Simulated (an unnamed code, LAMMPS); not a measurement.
# How settings change the result for glassy Na2Si4O9 (90 atoms), part 4 of 4

Aim: see how far forces, energy, pressure and gap of glassy Na2Si4O9 (90 atoms) move when the settings change, and what each change costs. A setting counts as converged where the r.m.s. difference of forces stays under 1 % of the r.m.s. force.

unnamed code; Kohn-Sham DFT, PBE, PAW (set soft_2), plane waves.

The cell: 12 Na, 54 O and 24 Si. The quench rate of 10 K/ps is orders of magnitude faster than experiment. The starting topology of bonds comes from the classical model. Sampling is at Γ alone, for a cell whose shortest periodic width is 11 Å.

So far. Step 12 (A run with a doubtful setting): The fault in the input: an enormous U (hamiltonian.hubbard.sites = [{"species": "O", "l": "p", "u_eff": 20.0}]). The fix is to take out hamiltonian.hubbard.sites. Step 13 (With basis.xc_grid = 4 and …): Forces differ from the reference by 0.015 meV/Å r.m.s., 0.0011 % of their size, well within a tolerance of 1 %.

## (14) Cost against change

Differences are against the plane-wave reference (Kohn-Sham DFT, PBE, PAW (set soft_2), plane waves), whose r.m.s. force component is 1.28 eV/Å. Energies are set beside the reference only for runs with its functional, potentials and electron count. The program adds a Pulay correction for the finite basis to its stress, so pressure follows the cutoff otherwise than in a code without one. Times are for 8 threads of Arm Neoverse V2, shared host. The reference's time includes grids, which some other runs skip.

```
                                                        run  Δ force, r.m.s. (meV/Å)  share of r.m.s. force (%)  Δ energy (meV/atom)  Δ pressure (GPa)  Δ gap (eV)  cycles   time  host memory (GiB)
                                                  reference                        -                          -                    -                 -           -       9  9.4 s                1.6
                                              cutoff 200 eV                      299                       23.3                 4276              1.07      -0.430      11  4.3 s               0.74
                                           functional HSE06                      177                       13.8                    -             -4.21        1.58      16  2 min                3.8
                                      support functions low                    0.585                     0.0456                -4.43            0.0015      0.0014      13   63 s                2.7
                                   support functions medium                    0.532                     0.0415                -4.45             0.002      4.0e-4      14   68 s                2.8
                                              cutoff 300 eV                     17.8                       1.39                  278           -0.0346     -0.0342      10  5.6 s                1.1
                                          functional PBEsol                     58.1                       4.53                    -             -2.37     -0.0175      10  8.8 s                1.6
                       norm-conserving potentials (1240 eV)                     19.1                       1.49                    -            0.0764      0.0023      13   40 s                5.6
                                 functional r2SCAN (500 eV)                      138                       10.8                    -             -4.28       0.539       9   19 s                3.3
basis.xc_grid = 4 and scf.convergence.dr2_threshold = 1e-09                    0.015                     0.0011              -0.0061                 0           0      12   11 s                2.3
```

## (15) The reference in detail

The comparisons rest on this run, so its electronic structure is set out here.

Length of the force by element:

```
element  coordination  atoms  mean length of the force (eV/Å)  spread  least  most
     Na           all     12                            0.670   0.208  0.412  1.13
      O           all     54                             1.98    1.06  0.518  5.49
     Si           all     24                             2.41    1.04  0.606  4.44
```

Löwdin charges by element (they lack the spilled electrons, 0.064 e an atom on average):

```
element  coordination  atoms  mean charge (e)  spread  least    most
     Na           all     12            0.814  0.0138  0.790   0.837
      O           all     54           -0.845  0.0718  -1.02  -0.773
     Si           all     24             1.74  0.0444   1.65    1.81
```

Density of states as counts of states in windows of 1 eV (from the Fermi level), total and the larger projections:

```
from (eV)  to (eV)  total   O p  Si p
      -14      -12    0.0   0.0   0.0
      -12      -11    4.2   2.8   0.2
      -11      -10    9.7   6.5   0.6
      -10       -9   11.7   8.2   1.1
       -9       -8   18.8  13.8   2.7
       -8       -7   27.6  21.4   5.3
       -7       -6   11.5   8.9   2.2
       -6       -5   30.1  25.3   2.6
       -5       -4   56.8  50.2   3.3
       -4       -3   54.4  50.0   1.9
       -3       -2   49.1  46.2   1.1
       -2       -1   23.1  21.5   0.7
       -1        0   25.9  24.3   0.8
        0        1    1.1   1.0   0.0
        1        2    0.0   0.0   0.0
        2        3    2.0   0.0   0.1
        3        4    0.1   0.0   0.0
        4        5   10.9   1.1   1.9
```

The curve was stored every 0.100 eV, coarse against its broadening of 0.08 eV, so these counts are rough.

With fixed occupations the program's Fermi level is the highest filled level; weight inside the gap is the broadening of levels at its edges.

Between -26 and -14 eV lie 180 more states.

The stored curve holds about 504 of the 528 electrons; the rest, give or take the few that broadening carries across the Fermi level, lie in deeper levels below its range.

The levels nearest the highest filled one (over half full), pooled over k-points and spins:

```
level less the highest filled one (eV)  occupation
                                -0.427           2
                                -0.400           2
                                -0.372           2
                                -0.230           2
                               -0.0909           2
                                     0           2
                                  2.87           0
                                  4.12           0
                                  4.32           0
                                  4.43           0
                                  4.64           0
                                  4.87           0
```

Valence density in the bc plane at fractional x = 0.032, with atoms of Na and O and Si within 0.2 Å of it. It is the smooth field of the valence electrons, not physical close to the nuclei.

Ten steps, logarithmic in the rise over the least value, from '_' (0 e/Å³) to '@' (15 e/Å³), each cell a mean:
```
**++--::::::::::..__________________________..::::::::::==++
::::........::....________________________..::==**++--::::::
________________________________..........::==##%%##==::....
____________________________..::==++==--::::==**##**==..____
________________....::::....::==**%%##++--::--====--::______
________________..::----::::::==**####++--..::::::..________
________________..::::--::..::--==++==--::::----::..________
________....______....::::::::::::::....::--==++==::________
____..::::::..________..--==++==--..____..--==++==::..______
....::------..________..==**####==..______..----::..........
--::::----::..________..==**####==..________..........::--==
==--::::::::..________..::==++==::..________________::--++++
==--....::::::..__________..::::::..________________..--==++
::::..::------::__________..++%%%%==..________________..::::
......::::--::..__________::##@@@@**..______________________
____............__________..==####==________________________
__________....______________..::::..________________________
______..::::::....__________________________________________
______::==**++--..______________....________________________
____..--**####==::__________..--==--..______________________
......--++**++--..__________..++**++..______________________
----::::--==--::..__________..--==--..________________....--
##**==::....::....________________________________....::--**
%%##++--....::::..______________________________......::==##
```
Columns run along b (10.8 Å), rows up along c (10.8 Å). Atoms in or near the plane, at fractional coordinates: Na at (0.52, 0.39), O at (0.01, 0.02), O at (0.81, 0.87), O at (0.48, 0.57), O at (0.58, 0.78), Si at (0.16, 0.04), Si at (0.09, 0.48), Si at (0.45, 0.71).

Electrostatic potential energy in the bc plane at fractional x = 0.032, with atoms of Na and O and Si within 0.2 Å of it. With pseudopotentials it is smooth inside the atoms' cores, unlike the true potential.

Ten even steps from '0' (-46 eV) to '9' (10 eV), each cell a mean:
```
458754689999999999999999864465
999888899999999999999997456678
999999999999999999999972026889
999999999999999986788763138999
999999999998877730154225689999
999999999987423520152003799999
999999999985000366774115899999
999999999986100489987665899999
999999999998643689999876899999
999999999999831279999998999999
876679999999831279999999999988
630037999999986799999999999854
610017999999998888999999999976
841147999999986226899999999999
987788999999983003899999999999
999999999999986336899999999999
999999999999998888999999999999
999999999999999999999999999999
999974589999999888999999999999
999941279999998767899999999999
999863489999998635889999999999
888522589999998767899999999999
236200168999999888999999988884
015200278999999999999999876661
```
Columns run along b (10.8 Å; values clipped at the 3rd and 97th percentile), rows up along c (10.8 Å). Atoms in or near the plane, at fractional coordinates: Na at (0.52, 0.39), O at (0.01, 0.02), O at (0.81, 0.87), O at (0.48, 0.57), O at (0.58, 0.78), Si at (0.16, 0.04), Si at (0.09, 0.48), Si at (0.45, 0.71).

Mean Löwdin charges: Na +0.81, O -0.85, Si +1.74 e (they miss 1.1 % of the electrons, so they add up to more than the cell's charge).

## (16) Local order

Bonds and neighbours are counted at the geometry of the runs.

Density 2.38 g/cm³, 14.06 Å³ an atom.

Pair distribution functions g(r), in bins of 0.2 Å:

```
r (Å)  total   O-O   O-Si  O-Na  Si-Si  Si-Na  Na-Na
 1.40   0.06  0.00   0.18  0.00   0.00   0.00   0.00
 1.60   4.29  0.00  13.40  0.00   0.00   0.00   0.00
 1.80   0.20  0.00   0.64  0.00   0.00   0.00   0.00
 2.00   0.12  0.00   0.00  0.74   0.00   0.00   0.00
 2.20   0.17  0.00   0.00  1.07   0.00   0.00   0.00
 2.40   0.54  0.23   0.00  2.88   0.00   0.00   0.00
 2.60   2.11  5.49   0.00  0.82   0.00   0.00   0.00
 2.80   0.73  1.33   0.00  1.02   0.00   0.88   1.75
 3.00   0.74  0.57   0.08  1.38   2.67   0.98   1.53
 3.20   0.93  0.61   0.30  0.47   4.68   2.40   2.04
 3.40   0.84  0.48   0.80  1.14   0.15   2.82   1.21
 3.60   0.93  0.66   1.17  0.78   0.00   2.46   1.08
 3.80   0.95  0.65   1.40  0.93   0.00   1.48   0.96
 4.00   1.12  0.77   1.97  0.93   0.11   0.77   0.00
 4.20   1.16  0.81   1.85  1.15   0.71   0.49   0.00
 4.40   0.99  0.86   1.05  1.08   0.99   1.01   1.44
 4.60   1.06  1.03   0.64  1.91   1.40   1.08   0.00
 4.80   1.12  1.57   0.73  1.21   0.92   0.84   0.61
 5.00   1.18  1.67   0.76  1.08   1.41   0.56   1.39
 5.20   0.91  1.11   0.82  0.69   1.29   0.52   0.76
```

Bonds by pair of elements; cutoffs follow the first minimum of g(r), held within bounds set by covalent radii, and pairs that aren't listed don't count as bonded:

```
pair A-B  cutoff (Å)  bonds  mean length (Å)  spread (Å)  shortest (Å)  B about A  A about B
    O-Si        2.12     96             1.62       0.051          1.48       1.78          4
    O-Na        2.71     39             2.36       0.151          2.00      0.722       3.25
```

The cutoff for O-Na falls short of the minimum of g(r), so counts run low and odd coordinations can be artefacts.

How many atoms have how many bonded neighbours:

```
element  mean   2   3   4
     Na  3.25   0   9   3
      O   2.5  29  23   2
     Si     4   0   0  24
```

Oxygen atoms by the number of network formers (Si, P, Ge, B, Al, As, Ga) bound to them:

```
network formers bound to O  O atoms  per cent
                         0        0         0
                         1       12      22.2
                         2       42      77.8
```

Network units: each former by its oxygen neighbours and how many of them bridge to another former:

```
former  O neighbours  bridging O  atoms
    Si             4           2      1
    Si             4           3     10
    Si             4           4     13
```

Rings of the network by King's shortest-path rule, up to 12 atoms, one path for each pair of neighbours; H, halogens, alkali and alkaline-earth atoms are left out, and the last column divides by all other atoms, bonded or not:

```
ring size (atoms)  rings  per network atom
                8      2             0.026
               10      3             0.038
               12      9             0.115
```

For some of the pairs, g(r) has its first main peak near 2.6 Å (O-O), 1.6 Å (O-Si), 2.4 Å (O-Na), 3.1 Å (Si-Si) and 3.5 Å (Si-Na). 78 % of the oxygens bridge two formers (Si) and 22 % are non-bridging. The commonest Si unit has 4 oxygens, 4 of them shared with other formers (13 of 24 atoms). Rings of 12 atoms are the most common (64 % of those counted); sizes run from 8 to 12, where the search stops.

A closer look about O52, which bears the longest force: 10 atoms, nearest first, numbered in the order of the input, with positions taken from that point.

```
atom      x      y      z  distance (Å)  bonds  Löwdin charge (e)     Fx     Fy  Fz (eV/Å)
 O52   0.00   0.00   0.00          0.00      3              -0.96   0.90  -2.88      -4.59
Si82  -0.30   0.84   1.18          1.48      4               1.69  -0.74   1.81       3.86
 Na4  -1.01  -1.26  -1.64          2.30      3               0.81   0.43  -0.45       0.28
Na10   1.86  -0.97  -1.01          2.33      3               0.79   0.15  -0.30      -0.37
 O41   0.90   1.91   1.50          2.59      3              -0.84  -1.36   0.45      -0.89
 O32  -0.52   0.04   2.58          2.63      2              -0.81  -0.04  -0.92       2.12
 O53  -1.67   1.78   1.05          2.65      3              -0.84   0.47   0.07      -1.26
Na12  -0.41   3.34   0.00          3.36      4               0.82   0.09   0.39       0.07
 O47   2.89   1.61  -1.04          3.47      2              -0.79  -2.22  -1.13      -0.28
 O57   1.03  -3.30   0.55          3.50      2              -0.79  -0.43   0.16      -1.34
```

The column of bonds counts only the pairs O-Si within 2.12 Å, O-Na within 2.71 Å; other neighbours, such as metal atoms beside each other in a compound, aren't counted, and periodic images can show an atom twice.

## (17) Results

```yaml
free_energy_per_atom: -709.1652 eV/atom
pressure: 5.017 GPa
r_m_s_force_component: 1.283 eV/Å
spacing_of_highest_filled_and_lowest_empty_level: 2.874 eV
wall_time_of_the_11_dft_runs: 5.9 min
```

**Reading.** No finished run tests a higher cutoff or a denser k-mesh on its own, so convergence there is open. Of the numerical variants, basis.xc_grid = 4 and scf.convergence.dr2_threshold = 1e-09 (0.0011 %), support functions medium (0.042 %) and support functions low (0.046 %) stay within 1 % of the reference; cutoff 300 eV (1.4 %) and cutoff 200 eV (23 %) lie over 1 %. Among the changes of functional, dispersion, potentials or spin set against this reference, functional HSE06 moves the forces most, by 177 meV/Å r.m.s. (14 %). At 90 atoms the fastest of the runs at a preset level, support functions low, takes roughly 6.7 times the time of plane waves (whose run also made extra analyses, so the like-for-like ratio is larger), in 13 SCF cycles against 9. Differences between support functions and plane waves include what basis error the plane-wave run still has. The gap changes by +1.58 eV with HSE06.

The highest filled and lowest empty levels differ by 2.87 eV (at Γ alone); a semilocal functional tends to put such gaps too low. In a disordered cell it changes from sample to sample, and tail or defect levels can set it. 78 % of the oxygens bridge two formers (Si) and 22 % are non-bridging.

**Limits.** The force components of 1.3 eV/Å r.m.s. hold both thermal displacement and the mismatch between the potential that made the cell and DFT. The stress is far from hydrostatic: its diagonal is 3.8, 3.5, 7.8 GPa, compression counted positive. The pressure of 5.0 GPa is that of one thermal frame, in which the classical model's bond lengths enter as well as the volume, without the kinetic term.

Against the measurements quoted at the start:

```
              quantity  measured  this cell  difference  method of the measurement
 nearest Na–O distance   2.425 Å     2.35 Å      -3.1 %        neutron diffraction
nearest Si–Na distance     3.8 Å     3.49 Å      -8.2 %             Na K-edge XAFS
nearest Na–Na distance     3.2 Å      3.2 Å      +0.0 %             Na K-edge XAFS
```

The cell differs from the measured distances by up to 8.2 %. Distances of this cell are positions of the first main peak of g(r), or bond means where the peak is narrow; means over all bonds within a cutoff lie farther out for broad shells. The network comes from the model that made the cell; DFT did not move the atoms, so distances and counts test that model.

[Logs are printed without paths, hosts, clocks, repeated set-up lines and the standing remarks that a program may print on its own settings, such as how far it seeks lower states.]

[Hosts, paths, dates, database ids (printed as entryN), source tags and the programs' standing remarks are cut or masked in the printed files.]
